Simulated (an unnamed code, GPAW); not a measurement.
**A 10-layer slab of Cu(110): converging a work function**

How do cutoff, mesh, smearing and the dipole layer change the work function of a 10-layer slab of Cu(110)?

Calculated with GPAW 26.7.0 and the unnamed code; unnamed-code plane waves; slab in vacuum with a dipole correction, relaxation, in the first sound run; inputs show where later runs differ.

## Step 1: The starting structure

The cell holds 10 atoms: 10 Cu. Cell: a = 3.610 Å, b = 2.553 Å, c = 27.487 Å, α = 90.0°, β = 90.0°, γ = 90.0°. Vacuum lies along c.

## Step 2: Relaxation

Forces are removed first; all later runs use this geometry. The lowest 5 atoms are held at bulk positions and keep their forces.

Contents of input.yaml:

```yaml
crystal:
  lattice:
    - [3.61, 0.0, 0.0]
    - [0.0, 2.5526554801, 0.0]
    - [0.0, 0.0, 27.4869496604]
  atoms:
    - { symbol: Cu, position: [0.5, 0.5, 0.2910472096] }
    - { symbol: Cu, position: [0.0, 0.0, 0.337481163] }
    - { symbol: Cu, position: [0.5, 0.5, 0.3839151165] }
    - { symbol: Cu, position: [0.0, 0.0, 0.4303490699] }
    - { symbol: Cu, position: [0.5, 0.5, 0.4767830233] }
    - { symbol: Cu, position: [0.0, 0.0, 0.5232169767] }
    - { symbol: Cu, position: [0.5, 0.5, 0.5696509301] }
    - { symbol: Cu, position: [0.0, 0.0, 0.6160848835] }
    - { symbol: Cu, position: [0.5, 0.5, 0.662518837] }
    - { symbol: Cu, position: [0.0, 0.0, 0.7089527904] }
kpoints:
  mp_grid: { grid: [9, 12, 1] }
hamiltonian:
  xc: pbe
scf:
  occupations: { method: fermi_dirac, width: 0.1 }
efield:
  axis: 3
  dipole_correction: true
  ramp_width: 0.05
relax:
  f_tol: 0.02
  max_steps: 60
  constraints: [{ sites: [0, 1, 2, 3, 4] }]
output:
  write_potential: true
  write_density: true
  volumetric_format: npy
```

Command:

```console
dft run input.yaml --threads 4 --pin off --max-ram 8192MiB --backend cpu --events-out ev --progress --plain --runs-dir out
```

Numbers of over 12 decimals in the logs are rounded to 6 here.

Output:

```text
Engine: dft, aarch64-unknown-linux-gnu
Pseudopotentials: kind: paw
Pseudopotential: Cu, paw, valence charge 19, recommended cutoff 420 eV (normal), Cu.paw
Functional definition: PBE
  parameter kappa = 0.804
  parameter beta = 0.066725
  exchange = pbe_x(kappa = kappa, mu = beta*pi^2/3)
  correlation = pbe_c(beta = beta)
Crystal: 10 atoms, lattice volume = 253.295 Å³
Basis set: ecut = 420 eV, 4955 PW (Γ), exchange–correlation on 50×36×384 points (8 copies of the dense FFT grid, shifted against one another)
Bands: 114, of which v1, the nominal top of the filled ones, is band 95 counted from 1 (94 counted from 0)
Symmetry: 4 space group operations
k-points: 35 of 108
Non-local potential: Cu, projectors of the file, l = 0: 3, l = 1: 2, l = 2: 3, l = 3: 1
PAW form: soft (Blöchl's): semilocal exchange-correlation on the pseudo side does not see the compensation charge
PAW one-centre angular grid: Cu, 590 points (default); XC on 64 Gauss nodes
Initial density: superposition of atomic densities (neutral atoms: chi_scale 0, normalization atom), corrected by the library's trained network
Initial wavefunctions: pseudopotential atomic-orbital guess
Functional: x = pbe(κ = 0.804, μ = 0.219515), c = pbe(β = 0.066725)
SCF iter   1: F=—  HF=-66249.932011 eV  |F-HF|=—  |Δ(HF+E_count)|=         —  Δρ=2.27e-3  dr2=1.79e-1  ethr=1.77e-3  p=0.000 e·Å  D=2.66e-14 V/Å  ΔV_dip=-0.00 eV  dr2_dipole=8.96e-9  V_vac-E_F(+/−)=4.22/4.22 eV  ⟨swp⟩=6.4  Hψ=15805  notcnv=0  defer=147
efield: sawtooth ramp at fractional position 0.9750 (placed from the atoms, in the widest stretch of the axis that holds none; the zero of the levels goes with the place), width 0.0500; the density the first Hamiltonian is built on has a dipole p = 0.000 e·Å; the dipole correction subtracts the counter field D = 2.66e-14 V/Å, which shifts the + side's vacuum level by -0.00 eV against the − side's; the planar-averaged density in the ramp window peaks in size at 1.0e-5 e/Å³
preconditioner: auto → LDOS  [metal: Δε(μ)=0.011 eV  Ē_g=8.453 eV  σ=0.100 eV  W_gap=0.03  n_scr=70 (ndim 8)  ℏωp=24.5 eV  f_vac=0.500  D(μ)=3.54/eV (n_scr^D=12)  β→1.0]
SCF iter   2: F=—  HF=-66249.930693 eV  |F-HF|=—  |Δ(HF+E_count)|=   1.32e-3  Δρ=2.06e-3  dr2=7.32e-3  ethr=9.42e-5  p=0.000 e·Å  D=1.94e-5 V/Å  ΔV_dip=-0.00 eV  dr2_dipole=5.86e-9  V_vac-E_F(+/−)=4.41/4.41 eV  ⟨swp⟩=2.3  Hψ=5567  notcnv=0  defer=234
SCF iter   3: F=—  HF=-66249.932257 eV  |F-HF|=—  |Δ(HF+E_count)|=   1.56e-3  Δρ=2.25e-3  dr2=7.42e-3  ethr=3.85e-6  p=-0.000 e·Å  D=-4.41e-6 V/Å  ΔV_dip=0.00 eV  dr2_dipole=2.85e-7  V_vac-E_F(+/−)=4.39/4.39 eV  ⟨swp⟩=2.2  Hψ=7188  notcnv=0  defer=234
SCF iter   4: F=—  HF=-66249.931165 eV  |F-HF|=—  |Δ(HF+E_count)|=   1.09e-3  Δρ=8.33e-4  dr2=1.35e-3  ethr=3.85e-6  p=0.000 e·Å  D=9.41e-7 V/Å  ΔV_dip=-0.00 eV  dr2_dipole=1.91e-7  V_vac-E_F(+/−)=4.40/4.40 eV  ⟨swp⟩=2.0  Hψ=6211  notcnv=0  defer=232
SCF iter   5: F=—  HF=-66249.930945 eV  |F-HF|=—  |Δ(HF+E_count)|=   2.21e-4  Δρ=2.48e-4  dr2=1.07e-4  ethr=7.10e-7  p=0.000 e·Å  D=5.82e-6 V/Å  ΔV_dip=-0.00 eV  dr2_dipole=3.15e-8  V_vac-E_F(+/−)=4.41/4.41 eV  ⟨swp⟩=2.3  Hψ=5818  notcnv=0  defer=229
SCF iter   6: F=-66249.930929 eV  HF=-66249.930929 eV  |F-HF|=5.52e-7  |Δ(HF+E_count)|=   1.54e-5  Δρ=5.06e-5  dr2=6.03e-6  ethr=5.26e-9  p=0.000 e·Å  D=1.87e-6 V/Å  ΔV_dip=-0.00 eV  dr2_dipole=1.25e-9  V_vac-E_F(+/−)=4.41/4.41 eV  ⟨swp⟩=10.9  Hψ=37435  notcnv=0
SCF 1 converged in 6 iterations: F = -66249.930929 eV  dr2 = 6.03e-6
  greatest PAW one-centre occupation: 1.000 electrons in one spin orbital (limit 2), on the Cu atom at site 0 (counted from 0), in its partial waves of l = 0
relax step   1: F+E_penalty+E_count = -66249.93092878 eV  Δ(F+E_penalty+E_count) = +0.000e0 eV  max|allowed force component| = 4.158e-1 eV/Å  Δτ_max = 0.0000 Å  (6 SCF iters, dr2 threshold 1.00e-5 eV, accepted)
Initial density: handed on by an earlier stage of this run
Initial wavefunctions: those handed on with the density
iter 1 solved again at ethr=1.70e-6 eV; its pass at ethr=3.10e-3 eV (dr2=3.23e-3 eV) is discarded
SCF iter   1: F=—  HF=-66249.944551 eV  |F-HF|=—  |Δ(HF+E_count)|=         —  Δρ=1.63e-3  dr2=3.19e-3  ethr=1.70e-6  p=0.000 e·Å  D=1.30e-6 V/Å  ΔV_dip=-0.00 eV  dr2_dipole=1.99e-5  V_vac-E_F(+/−)=4.41/4.41 eV  ⟨swp⟩=3.0  Hψ=13124  notcnv=0  defer=281
efield: sawtooth ramp at fractional position 0.9750 (handed on by an earlier solve), width 0.0500; the density the first Hamiltonian is built on has a dipole p = 0.000 e·Å; the dipole correction subtracts the counter field D = 1.30e-6 V/Å, which shifts the + side's vacuum level by -0.00 eV against the − side's; the planar-averaged density in the ramp window peaks in size at 1.1e-5 e/Å³
preconditioner: auto → LDOS  [metal: Δε(μ)=0.030 eV  Ē_g=8.549 eV  σ=0.100 eV  W_gap=0.07  n_scr=70 (ndim 8)  ℏωp=24.5 eV  f_vac=0.500  D(μ)=3.54/eV (n_scr^D=12)  β→1.0]
SCF iter   2: F=—  HF=-66249.943663 eV  |F-HF|=—  |Δ(HF+E_count)|=   8.87e-4  Δρ=1.35e-3  dr2=3.26e-3  ethr=1.68e-6  p=-0.001 e·Å  D=-7.97e-4 V/Å  ΔV_dip=0.02 eV  dr2_dipole=1.36e-4  V_vac-E_F(+/−)=4.44/4.41 eV  ⟨swp⟩=2.0  Hψ=7007  notcnv=0  defer=281
SCF iter   3: F=—  HF=-66249.943821 eV  |F-HF|=—  |Δ(HF+E_count)|=   1.58e-4  Δρ=1.59e-3  dr2=4.02e-3  ethr=1.68e-6  p=-0.000 e·Å  D=-3.00e-5 V/Å  ΔV_dip=0.00 eV  dr2_dipole=1.18e-4  V_vac-E_F(+/−)=4.41/4.41 eV  ⟨swp⟩=2.0  Hψ=6943  notcnv=0  defer=281
SCF iter   4: F=—  HF=-66249.943208 eV  |F-HF|=—  |Δ(HF+E_count)|=   6.13e-4  Δρ=7.27e-4  dr2=8.87e-4  ethr=1.68e-6  p=-0.000 e·Å  D=-1.68e-4 V/Å  ΔV_dip=0.00 eV  dr2_dipole=3.58e-5  V_vac-E_F(+/−)=4.42/4.41 eV  ⟨swp⟩=2.0  Hψ=4984  notcnv=0  defer=281
SCF iter   5: F=—  HF=-66249.943063 eV  |F-HF|=—  |Δ(HF+E_count)|=   1.45e-4  Δρ=2.05e-4  dr2=6.68e-5  ethr=4.67e-7  p=-0.000 e·Å  D=-3.12e-4 V/Å  ΔV_dip=0.01 eV  dr2_dipole=3.82e-6  V_vac-E_F(+/−)=4.42/4.41 eV  ⟨swp⟩=2.0  Hψ=5848  notcnv=0  defer=281
SCF iter   6: F=-66249.943047 eV  HF=-66249.943048 eV  |F-HF|=1.26e-6  |Δ(HF+E_count)|=   1.49e-5  Δρ=2.73e-5  dr2=1.23e-6  ethr=5.69e-9  p=-0.000 e·Å  D=-3.29e-4 V/Å  ΔV_dip=0.01 eV  dr2_dipole=4.85e-8  V_vac-E_F(+/−)=4.42/4.41 eV  ⟨swp⟩=10.9  Hψ=36278  notcnv=0
SCF 2 converged in 6 iterations: F = -66249.943047 eV  dr2 = 1.23e-6
relax step   2: F+E_penalty+E_count = -66249.94304680 eV  Δ(F+E_penalty+E_count) = -1.212e-2 eV  max|allowed force component| = 2.839e-1 eV/Å  Δτ_max = 0.0279 Å  (6 SCF iters, dr2 threshold 1.08e-5 eV, accepted)
[...]
SCF iter   2: F=—  HF=-66249.954990 eV  |F-HF|=—  |Δ(HF+E_count)|=   2.89e-3  Δρ=2.55e-3  dr2=1.36e-2  ethr=6.00e-6  p=-0.003 e·Å  D=-2.13e-3 V/Å  ΔV_dip=0.06 eV  dr2_dipole=1.35e-3  V_vac-E_F(+/−)=4.48/4.42 eV  ⟨swp⟩=2.5  Hψ=8214  notcnv=0  defer=281
SCF iter   3: F=—  HF=-66249.954128 eV  |F-HF|=—  |Δ(HF+E_count)|=   8.63e-4  Δρ=2.15e-3  dr2=6.96e-3  ethr=6.00e-6  p=-0.001 e·Å  D=-7.63e-4 V/Å  ΔV_dip=0.02 eV  dr2_dipole=3.74e-5  V_vac-E_F(+/−)=4.44/4.41 eV  ⟨swp⟩=2.2  Hψ=6969  notcnv=0  defer=281
SCF iter   4: F=—  HF=-66249.952787 eV  |F-HF|=—  |Δ(HF+E_count)|=   1.34e-3  Δρ=3.54e-4  dr2=2.11e-4  ethr=3.66e-6  p=-0.002 e·Å  D=-1.08e-3 V/Å  ΔV_dip=0.03 eV  dr2_dipole=1.29e-7  V_vac-E_F(+/−)=4.44/4.42 eV  ⟨swp⟩=2.0  Hψ=5851  notcnv=0  defer=281
SCF iter   5: F=—  HF=-66249.952786 eV  |F-HF|=—  |Δ(HF+E_count)|=   1.40e-6  Δρ=2.31e-4  dr2=7.77e-5  ethr=1.11e-7  p=-0.002 e·Å  D=-1.21e-3 V/Å  ΔV_dip=0.03 eV  dr2_dipole=6.27e-7  V_vac-E_F(+/−)=4.45/4.41 eV  ⟨swp⟩=2.7  Hψ=7045  notcnv=0  defer=281
SCF iter   6: F=-66249.952768 eV  HF=-66249.952770 eV  |F-HF|=2.32e-6  |Δ(HF+E_count)|=   1.57e-5  Δρ=3.90e-5  dr2=3.38e-6  ethr=2.65e-9  p=-0.002 e·Å  D=-1.22e-3 V/Å  ΔV_dip=0.03 eV  dr2_dipole=3.98e-7  V_vac-E_F(+/−)=4.45/4.41 eV  ⟨swp⟩=10.7  Hψ=36217  notcnv=0
SCF 3 converged in 6 iterations: F = -66249.952768 eV  dr2 = 3.38e-6
relax step   3: F+E_penalty+E_count = -66249.95276795 eV  Δ(F+E_penalty+E_count) = -9.721e-3 eV  max|allowed force component| = 4.808e-3 eV/Å  Δτ_max = 0.0551 Å  (6 SCF iters, dr2 threshold 5.04e-6 eV, accepted)
iter 1 solved again at ethr=1.78e-9 eV; its pass at ethr=3.10e-3 eV (dr2=3.39e-6 eV) is discarded
SCF iter   1: F=—  HF=-66249.952760 eV  |F-HF|=—  |Δ(HF+E_count)|=         —  Δρ=3.90e-5  dr2=3.39e-6  ethr=1.78e-9  p=-0.002 e·Å  D=-1.22e-3 V/Å  ΔV_dip=0.03 eV  dr2_dipole=3.99e-7  V_vac-E_F(+/−)=4.45/4.41 eV  ⟨swp⟩=1.0  Hψ=9600  notcnv=0  defer=281
efield: sawtooth ramp at fractional position 0.9750 (handed on by an earlier solve), width 0.0500; the density the first Hamiltonian is built on has a dipole p = -0.002 e·Å; the dipole correction subtracts the counter field D = -1.22e-3 V/Å, which shifts the + side's vacuum level by +0.03 eV against the − side's; the planar-averaged density in the ramp window peaks in size at 9.6e-6 e/Å³
preconditioner: auto → LDOS  [metal: Δε(μ)=0.015 eV  Ē_g=8.549 eV  σ=0.100 eV  W_gap=0.04  n_scr=70 (ndim 8)  ℏωp=24.5 eV  f_vac=0.500  D(μ)=3.56/eV (n_scr^D=12)  β→1.0]
SCF iter   2: F=—  HF=-66249.952779 eV  |F-HF|=—  |Δ(HF+E_count)|=   1.87e-5  Δρ=1.54e-4  dr2=4.00e-5  ethr=1.78e-9  p=-0.002 e·Å  D=-1.25e-3 V/Å  ΔV_dip=0.03 eV  dr2_dipole=1.89e-6  V_vac-E_F(+/−)=4.45/4.41 eV  ⟨swp⟩=3.0  Hψ=8192  notcnv=0  defer=281
SCF iter   3: F=—  HF=-66249.952772 eV  |F-HF|=—  |Δ(HF+E_count)|=   6.64e-6  Δρ=1.17e-5  dr2=9.01e-7  ethr=1.78e-9  p=-0.002 e·Å  D=-1.22e-3 V/Å  ΔV_dip=0.03 eV  dr2_dipole=2.78e-7  V_vac-E_F(+/−)=4.45/4.41 eV  ⟨swp⟩=2.7  Hψ=7400  notcnv=0  defer=281
SCF iter   4: F=—  HF=-66249.952772 eV  |F-HF|=—  |Δ(HF+E_count)|=   2.22e-7  Δρ=2.25e-5  dr2=7.92e-7  ethr=4.74e-10  p=-0.002 e·Å  D=-1.23e-3 V/Å  ΔV_dip=0.03 eV  dr2_dipole=1.90e-8  V_vac-E_F(+/−)=4.45/4.41 eV  ⟨swp⟩=2.0  Hψ=5885  notcnv=0  defer=281
SCF iter   5: F=—  HF=-66249.952772 eV  |F-HF|=—  |Δ(HF+E_count)|=   1.07e-7  Δρ=8.00e-6  dr2=1.02e-7  ethr=4.17e-10  p=-0.002 e·Å  D=-1.23e-3 V/Å  ΔV_dip=0.03 eV  dr2_dipole=3.78e-10  V_vac-E_F(+/−)=4.45/4.41 eV  ⟨swp⟩=2.0  Hψ=6454  notcnv=0  defer=281
SCF iter   6: F=-66249.952772 eV  HF=-66249.952772 eV  |F-HF|=1.86e-8  |Δ(HF+E_count)|=   1.01e-8  Δρ=9.46e-7  dr2=1.49e-9  ethr=5.26e-11  p=-0.002 e·Å  D=-1.23e-3 V/Å  ΔV_dip=0.03 eV  dr2_dipole=7.75e-11  V_vac-E_F(+/−)=4.45/4.41 eV  ⟨swp⟩=10.1  Hψ=28566  notcnv=0
SCF 4 converged in 6 iterations: F = -66249.952772 eV  dr2 = 1.49e-9
relax step   4: F+E_penalty+E_count = -66249.95277210 eV  Δ(F+E_penalty+E_count) = -4.149e-6 eV  max|allowed force component| = 5.388e-3 eV/Å  Δτ_max = 0.0000 Å  (6 SCF iters, accepted)
NSCF: frozen V_eff on 35 k-points
the band table was solved once a step of the walk had ended and its energy, with any forces and stress, was formed, with the checks that follow a solve (20319 applications of the Hamiltonian). They found nothing against the state; the energy, forces and stress were not computed again (output.eigenvalues in the input reference)
WARN: The output density's exchange-correlation potential varies sharply where the density is thin. Do not read a vacuum level from v_tot or v_xc, or from such a field of the output density. On a cell that repeats whose density bears no net charge and no dipole along the vacuum's axis use v_es (v_loc + v_h of the components); under efield.dipole_correction with no amplitude use v_es + v_field, which holds any externa [...]
SCF converged after 6 iterations
Free energy (F): -66249.952772 eV
Harris-Foulkes:  -66249.952772 eV  (|F-HF|=1.86e-8)
Internal energy: -66249.837417 eV  (E = F + TS)
E sigma→0 (E₀):  -66249.895094 eV
Entropy (-TS):   -0.115355 eV (-11.536 meV/atom)
Fermi energy:    5.475843 eV
Dipole field:    D = -0.001236 V/Å  (p = -0.001731 e·Å, saw-weighted, corrected)
Work function:   Φ+ = 4.4487 eV   Φ− = 4.4147 eV
Levels:          The Fermi level and band energies are counted from a zero that moves with the ramp; work functions are not
--- Per-component energies (eV) ---
  E_band       = -5713.085673
  E_kinetic    = 2997.235022
  E_local      = -507002.117884  (includes V_loc(G=0)·N_el)
  E_nonlocal   = 3908.003953
  E_hartree    = 250034.488443
  E_xc         = -891.229243
  E_vxc        = -1149.696834  (∫ρ·V_xc dr)
  E_paw        = -16637.970641  (= ΣΔE_a)
  E_vpaw       = -4535.490431  (= ΣTr[D̂ρ^β])
  E_aug_tail   = 0.002824  (compensation charges beyond the density's cutoff)
  E_efield     = 0.000001  (sawtooth field / dipole correction)
  E_vefield    = 0.002499  (∫n·V_field dr)
  E_ewald      = 201341.750108
  E_smearing   = -0.115355  (= −TS)
  E_closure    = 0.000000  (closes the sum)
  Σ components = -66249.952772   (vs F -66249.952772, Δ=0.00e0)
--- Forces (eV/Å), atoms counted from 1 ---
  atom   1  Cu     0.00000000     0.00000000     0.30977459
  atom   2  Cu     0.00000000     0.00000000    -0.41443979
  atom   3  Cu     0.00000000     0.00000000    -0.00129850
  atom   4  Cu     0.00000000     0.00000000     0.00938167
  atom   5  Cu     0.00000000     0.00000000     0.08932625
  atom   6  Cu     0.00000000     0.00000000    -0.00273558
  atom   7  Cu     0.00000000     0.00000000     0.00264965
  atom   8  Cu     0.00000000     0.00000000    -0.00231030
  atom   9  Cu     0.00000000     0.00000000     0.00428140
  atom  10  Cu     0.00000000     0.00000000     0.00538800
  max |Σ_I F_I| component: 1.74e-5 eV/Å
--- Band table (eV; the first three rows and the last of 35) ---
  k-point 0: bands = [... 91 lower, 3.9515, 4.0996, 4.1171, 4.2428, 5.0415, 6.3847, 7.4215, 8.0444, ... 15 higher]
  k-point 1: bands = [... 91 lower, 3.9646, 4.0400, 4.1005, 4.2908, 5.1434, 6.5298, 7.8043, 8.2012, ... 15 higher]
  k-point 2: bands = [... 91 lower, 3.9851, 4.0559, 4.0819, 4.4115, 5.4468, 6.9462, 8.6471, 8.7689, ... 15 higher]
  k-point 34: bands = [... 91 lower, 5.1206, 6.1892, 6.2033, 7.5181, 7.5219, 8.9507, 8.9848, 9.4468, ... 15 higher]
--- Relaxed structure (4 steps of the walk, 4 accepted, 0 SCFs on fresh bases) ---
  F+E_penalty+E_count = -66249.95277210 eV   max|allowed force component| = 5.388e-3 eV/Å
  atoms:
    - { symbol: Cu, position: [0.5, 0.5, 0.2910472096] }
    - { symbol: Cu, position: [0.0, 0.0, 0.337481] }
    - { symbol: Cu, position: [0.5, 0.5, 0.383915] }
    - { symbol: Cu, position: [0.0, 0.0, 0.430349] }
    - { symbol: Cu, position: [0.5, 0.5, 0.4767830233] }
    - { symbol: Cu, position: [0.0, 0.0, 0.523518] }
    - { symbol: Cu, position: [0.5, 0.5, 0.570589] }
    - { symbol: Cu, position: [0.0, 0.0, 0.616713] }
    - { symbol: Cu, position: [0.5, 0.5, 0.665538] }
    - { symbol: Cu, position: [0.0, 0.0, 0.707935] }
```

The job ended after 2.1 min (4 threads of Arm Neoverse V1, shared host; peak memory 1.3 GiB; 8.3 min of CPU time).

Relaxation path:

| step | energy less that of the first step (eV) | largest force component (eV/Å) |
| --- | --- | --- |
| 1 | 0.0000 | 0.4158 |
| 2 | -0.0121 | 0.2839 |
| 3 | -0.0218 | 0.0048 |
| 4 | -0.0218 | 0.0054 |

The run keeps the 4 symmetry operations that it works with, so distortions that break them were not tested.

The atoms that moved most (Å):

```csv
atom,dx,dy,dz,length
Cu9,0.000,0.000,0.083,0.083
Cu10,0.000,0.000,-0.028,0.028
Cu7,0.000,0.000,0.026,0.026
Cu8,0.000,0.000,0.017,0.017
Cu6,0.000,0.000,0.008,0.008
```

The relaxed structure:

```cif
data_structure
_symmetry_space_group_name_H-M 'P 1'
_symmetry_Int_Tables_number 1
_cell_length_a 3.6100
_cell_length_b 2.5527
_cell_length_c 27.4869
_cell_angle_alpha 90.000
_cell_angle_beta 90.000
_cell_angle_gamma 90.000
_cell_volume 253.29
loop_
_atom_site_label
_atom_site_type_symbol
_atom_site_fract_x
_atom_site_fract_y
_atom_site_fract_z
_atom_site_occupancy
Cu1 Cu 0.50000 0.50000 0.29105 1
Cu2 Cu 0.00000 0.00000 0.33748 1
Cu3 Cu 0.50000 0.50000 0.38392 1
Cu4 Cu 0.00000 0.00000 0.43035 1
Cu5 Cu 0.50000 0.50000 0.47678 1
Cu6 Cu 0.00000 0.00000 0.52352 1
Cu7 Cu 0.50000 0.50000 0.57059 1
Cu8 Cu 0.00000 0.00000 0.61671 1
Cu9 Cu 0.50000 0.50000 0.66554 1
Cu10 Cu 0.00000 0.00000 0.70793 1
```

Numbers from this step:

```
free energy             : -66249.9528 eV
smearing term TS        : 0.1154 eV
symmetry operations     : 4
upper work function     : 4.449 eV
lower work function     : 4.415 eV
dipole along the normal : -0.001731 e·Å
dipole field            : -0.001236 V/Å
vacuum level above      : 9.925 eV
vacuum level below      : 9.891 eV
```

The electrostatic potential energy of an electron (with the applied field's), less the Fermi level, planar mean oscillates, so the rows of the table below give means over windows of 1.29 Å about each position, cut where the curve ends. Its maxima inside the range that stand out by 2 % of the span (Å: eV): 8.6: -7.19, 9.9: -7.42, 11.2: -7.39, 12.5: -7.37, 13.7: -7.22, 15.0: -7.06, 16.3: -7.51, 17.6: -6.29, 18.9: -9.13. Its minima: 8.0: -9.46, 9.3: -10.1, 10.6: -10.1, 11.9: -10.1, 13.2: -10.0, 14.3: -10.00, 15.7: -10.1, 16.9: -10.0, 18.3: -10.2, 19.3: -9.83.

Electrostatic potential energy of an electron (with the applied field's), less the Fermi level, planar mean against z; means over each step:

z (Å), electrostatic potential energy of an electron (with the applied field's), less the Fermi level, planar mean (eV) and a bar from the least value:
```
     0.65        4.4 ##############################
     1.94        4.4 ##############################
     3.23        4.4 ##############################
     4.52        4.4 ##############################
     5.80        4.3 ##############################
     7.10        0.1 #####################
     8.38       -8.4 ###
     9.68       -8.8 ##
    10.96       -8.8 ##
    12.25       -8.8 ##
    13.54       -8.7 ##
    14.84       -8.6 ##
    16.12       -8.9 ##
    17.41       -8.3 ###
    18.71       -9.6 
    20.00       -3.5 #############
    21.29        4.1 #############################
    22.57        4.4 ##############################
    23.86        4.4 ##############################
    25.16        4.4 ##############################
    26.45        4.4 ##############################
```

The valence density, planar mean oscillates, so the rows of the table below give means over windows of 1.29 Å about each position, cut where the curve ends. Its maxima inside the range that stand out by 2 % of the span (Å: e/Å³): 8.0: 2.93, 9.3: 2.95, 10.6: 2.93, 11.9: 2.90, 13.2: 2.87, 14.5: 2.85, 15.7: 2.87, 16.9: 2.88, 18.3: 2.95, 19.5: 2.94. Its minima: 8.6: 0.611, 9.9: 0.604, 11.2: 0.600, 12.5: 0.596, 13.7: 0.584, 15.0: 0.572, 16.3: 0.606, 17.6: 0.516, 18.9: 0.772.

Valence density, planar mean against z; means over each step:

| z (Å) | valence density, planar mean (e/Å³) |
| --- | --- |
| 4.52 | 2.2e-4 |
| 5.80 | 0.00521 |
| 7.10 | 0.315 |
| 8.38 | 1.60 |
| 9.68 | 1.62 |
| 10.96 | 1.62 |
| 12.25 | 1.62 |
| 13.54 | 1.61 |
| 14.84 | 1.59 |
| 16.12 | 1.63 |
| 17.41 | 1.52 |
| 18.71 | 1.81 |
| 20.00 | 1.03 |
| 21.29 | 0.0135 |
| 22.57 | 5.3e-4 |
| 23.86 | 2.2e-5 |

The relaxation lowered the energy of the cell by 0.0218 eV.

[end of part 1 of 3]

[Logs are printed without paths, hosts, clocks, repeated set-up lines and the standing remarks that a program may print on its own settings, such as how far it seeks lower states.]

[Hosts, paths, dates, database ids (printed as entryN), source tags and the programs' standing remarks are cut or masked in the printed files.]
